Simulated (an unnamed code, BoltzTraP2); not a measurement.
# Rb3SBr (invented, antiperovskite type): band edges, effective masses and transport, part 4 of 4

Aim: where do the bands of Rb3SBr (invented, antiperovskite type) have their extrema, how heavy are electrons and holes, and what Seebeck coefficient follows?

unnamed code; DFT LDA, scalar-relativistic, plane waves, PAW.

So far, gap on the ground-state mesh (eV): step 2 (a first look on a coarse mesh) 1.13; step 3 (relaxing the structure, k-mesh 4×4×4) 0.983; step 4 (relaxation, k-mesh 6×6×6) 0.986; step 5 (tighter thresholds) 0.986; step 7 (effective masses) 0.986. Also hole density-of-states mass at 300 K (m_e): step 8 (transport from the interpolated bands) 3.61.

## Step 9: The same bands in BoltzTraP2

BoltzTraP2 reads the same dense bands, as an independent check.

This step: DFT LDA, scalar-relativistic, plane waves, PAW; rigid bands, constant relaxation time (BoltzTraP2 26.3.1).

Run with:

```
$ btp2 -vv -n 4 interpolate -m 5 -e -0.1 -E 0.1 boltztrap.boltztrap
$ btp2 -vv -n 4 integrate interpolation.bt2 300:1000:300
```

Numbers of over 12 decimals in the logs are rounded to 6 here.

What it wrote:

```text
[... loader messages cut ...]
INFO    │ successfully loaded a VASP calculation
INFO    │ Fermi energy: 0.109221
INFO    │ Number of independent second-order linear response tensors: 1
INFO    │ Nvalence (before BANDANA) = 40.0
INFO    │ BANDANA output
INFO    │ 17 0.045672 0.091105 True
INFO    │ 18 0.045672 0.091105 True
INFO    │ 19 0.045672 0.091105 True
INFO    │ 20 0.127333 0.220102 True
INFO    │ 21 0.196317 0.232919 True
INFO    │ 22 0.200614 0.247458 True
INFO    │ Nvalence (after BANDANA chops off low and high lying bands) = 6.0
INFO    │ there are 35 irreducible k points in the input
INFO    │ 175 irreducible k points have been requested
INFO    │ 48 unique rotations
INFO    │ 8400 total k points in the sphere
INFO    │ 259 irreducible k points have been generated
INFO    │ the interpolation took 0.0111 s
INFO    │ about to save the results to <dir>
INFO    │ saving the results took 0.0124 s
INFO    │ successfully loaded a BT2 calculation
INFO    │ Fermi energy: 0.109221
INFO    │ sucessfully loaded interpolation.bt2
INFO    │ rebuilding the bands took 0.0783 s
INFO    │ computing the DOS took 0.0571 s
INFO    │ smoothing the DOS took 0.000526 s
INFO    │ Temperatures: [300. 600. 900.]
INFO    │ Fermi level from DFT: 0.109221
INFO    │ Refined Fermi level: 0.109119
INFO    │ Intrinsic chemical potential for each T: [0.10911915 0.10911915 0.10911915]
INFO    │ Chemical potentials: [0.07208924 0.07256398 0.07303873 0.07351347 0.07398821 0.07446295
INFO    │  ...
INFO    │ computing the FD moments took 0.0669 s
INFO    │ trace output file: interpolation.trace
INFO    │ conductivity/seebeck output file: interpolation.condtens
INFO    │ Hall coefficient output file: interpolation.halltens
INFO    │ JSON output file: interpolation.btj
```

Wall time 3.1 s (4 threads of Arm Neoverse V2, shared host); peak memory 0.64 GiB.

Resolved: 1.6 or more steps of the interpolation mesh to the thermal or Fermi wavevector, and some 400 points in the thermal shell; interpolated between the rows of .condtens and .halltens to the stated doping; x, y and z agree. Transport, by row:

```
T (K)  doping (cm^-3, + holes)  mu - E_VBM (eV)  S x (uV/K)  sigma/tau x (1/(Ω m s))  kappa_e/tau x (W/(m K s))  R_H xyz, B along z (cm³/C)  resolved by the mesh
  300                 -1.00e21            1.737        -9.3                  4.51e19                    3.38e14                    -0.00632                   yes
  300                 -3.00e20            1.373       -33.6                  1.73e19                    1.25e14                     -0.0209                    no
  300                 -1.00e20            1.182       -49.5                  6.51e18                    4.58e13                     -0.0638                    no
  300                 -3.00e19             1.07      -100.5                  2.14e18                    1.35e13                      -0.208                    no
  300                 -1.00e19            1.014      -178.7                  7.41e17                    4.24e12                      -0.616                    no
  300                 -1.00e18           0.9415      -366.1                  7.61e16                    4.00e11                       -6.07                    no
  300                  1.00e18           0.1331         674                  2.58e16                    1.59e11                        3.35                   yes
  300                  1.00e19           0.0731       475.9                  2.59e17                    1.61e12                       0.331                   yes
  300                  3.00e19           0.0435       381.7                  7.82e17                    4.88e12                       0.107                   yes
  300                  1.00e20           0.0086       280.4                  2.65e18                    1.68e13                      0.0295                   yes
  300                  3.00e20          -0.0297       195.7                  8.07e18                    5.29e13                     0.00758                    no
  300                  1.00e21          -0.0864       123.8                  2.63e19                    1.69e14                     9.45e-4                    no
  600                 -1.00e21            1.733         -29                  4.54e19                    6.60e14                    -0.00626                   yes
  600                 -3.00e20            1.365         -54                  1.72e19                    2.39e14                     -0.0209                   yes
  600                 -1.00e20             1.17      -100.7                  6.41e18                    8.34e13                     -0.0633                    no
  600                 -3.00e19            1.045      -175.6                  2.04e18                    2.42e13                      -0.211                    no
  600                 -1.00e19           0.9682      -260.7                  6.99e17                    7.85e12                      -0.627                   yes
  600                 -1.00e18           0.8399      -454.6                  7.08e16                    7.72e11                       -6.24                   yes
  600                  1.00e18           0.3273       770.4                  2.53e16                    2.62e11                        1.46                   yes
  600                  1.00e19            0.208       572.5                  2.53e17                    2.53e12                       0.145                   yes
  600                  3.00e19           0.1507       478.1                  7.58e17                    7.59e12                      0.0477                   yes
  600                  1.00e20           0.0865       375.4                  2.52e18                    2.52e13                      0.0136                   yes
  600                  3.00e20           0.0243       283.4                  7.53e18                    7.50e13                     0.00392                   yes
  600                  1.00e21          -0.0549       187.5                  2.46e19                    2.41e14                     7.32e-4                   yes
  900                 -1.00e21            1.725       -43.9                  4.52e19                    9.69e14                    -0.00628                   yes
  900                 -3.00e20            1.352       -80.1                  1.68e19                    3.35e14                     -0.0209                   yes
  900                 -1.00e20            1.148      -139.7                  6.23e18                    1.14e14                     -0.0632                    no
  900                 -3.00e19            1.004      -225.5                  1.96e18                    3.39e13                      -0.211                   yes
  900                 -1.00e19           0.9028      -313.8                  6.66e17                    1.16e13                      -0.631                   yes
  900                 -1.00e18           0.7242      -455.8                  7.59e16                    5.87e12                       -5.39                   yes
  900                  1.00e18            0.536       497.8                  3.28e16                    1.12e13                       -2.03                   yes
  900                  1.00e19           0.3645       608.2                  2.39e17                    4.37e12                      0.0861                   yes
  900                  3.00e19           0.2789       517.8                  7.15e17                    9.09e12                      0.0302                   yes
  900                  1.00e20            0.184       414.8                  2.38e18                    2.87e13                     0.00887                   yes
  900                  3.00e20           0.0945       320.9                  7.10e18                    8.54e13                     0.00273                   yes
  900                  1.00e21          -0.0135       219.1                  2.32e19                    2.81e14                     6.42e-4                   yes
```

Where its mesh resolves the carriers it lies within 6 µV/K of the own sums, in the mean over directions.

## Step 10: Outcome

```
gap                                                      : 0.986 eV, direct
valence-band maximum                                     : Γ
conduction-band minimum                                  : Γ
electron masses (mₑ)                                     : 0.343, 0.343, 0.343
hole masses along [100], from the top branch down (mₑ)   : 3.23, 3.23, 0.289
hole masses along [111], from the top branch down (mₑ)   : 0.887, 0.887, 0.549
Seebeck coefficient at 300 K, n-type 1e19 cm⁻³ (x, y, z) : -179, -179, -179 µV/K
Seebeck coefficient at 300 K, p-type 1e19 cm⁻³ (x, y, z) : 477, 477, 477 µV/K
```

**Reading.** Rb3SBr (invented, antiperovskite type) has a direct gap of 0.99 eV at this level, from Γ to Γ, with conductivity masses of 0.34 mₑ (from the curvature) for electrons and 1.1 mₑ (thermal average) for holes. The conduction valley is nearly isotropic. The valence top is 3-fold degenerate, so holes have several branches whose masses depend on direction. Spin–orbit coupling, left out here, would split a branch off, which lowers the hole density of states and the p-type Seebeck coefficient. At 1e20 cm⁻³ and 300 K the power factor over τ is larger for holes, by a factor of 11; equal relaxation times are assumed, which favours heavy bands. At low doping and high temperature, carriers excited across this gap cut the Seebeck coefficient and raise the Lorenz number. BoltzTraP2 and the finer own interpolation differ by 1 µV/K in the median over 26 shared points, 6 at most. Between 1e17 and 1e18 cm⁻³ the Seebeck coefficient of holes falls by 198 µV/K, the (k/e) ln 10 = 198 µV/K a decade of a non-degenerate gas. Semilocal functionals usually give gaps that are too small, and light masses that are too light along with them. Spin–orbit coupling is left out, which can shift and split bands of the heavier elements. The structure was built on a prototype and is not known to exist; its stability against other structures was not tested. A zone-centre mode is imaginary: this structure is unstable and would distort.

[Launcher and loader lines and one remark on files are left out of these logs.]

[Logs are printed without paths, hosts, clocks, repeated set-up lines and the standing remarks that a program may print on its own settings, such as how far it seeks lower states.]

[Hosts, paths, dates, database ids (printed as entryN), source tags and the programs' standing remarks are cut or masked in the printed files.]
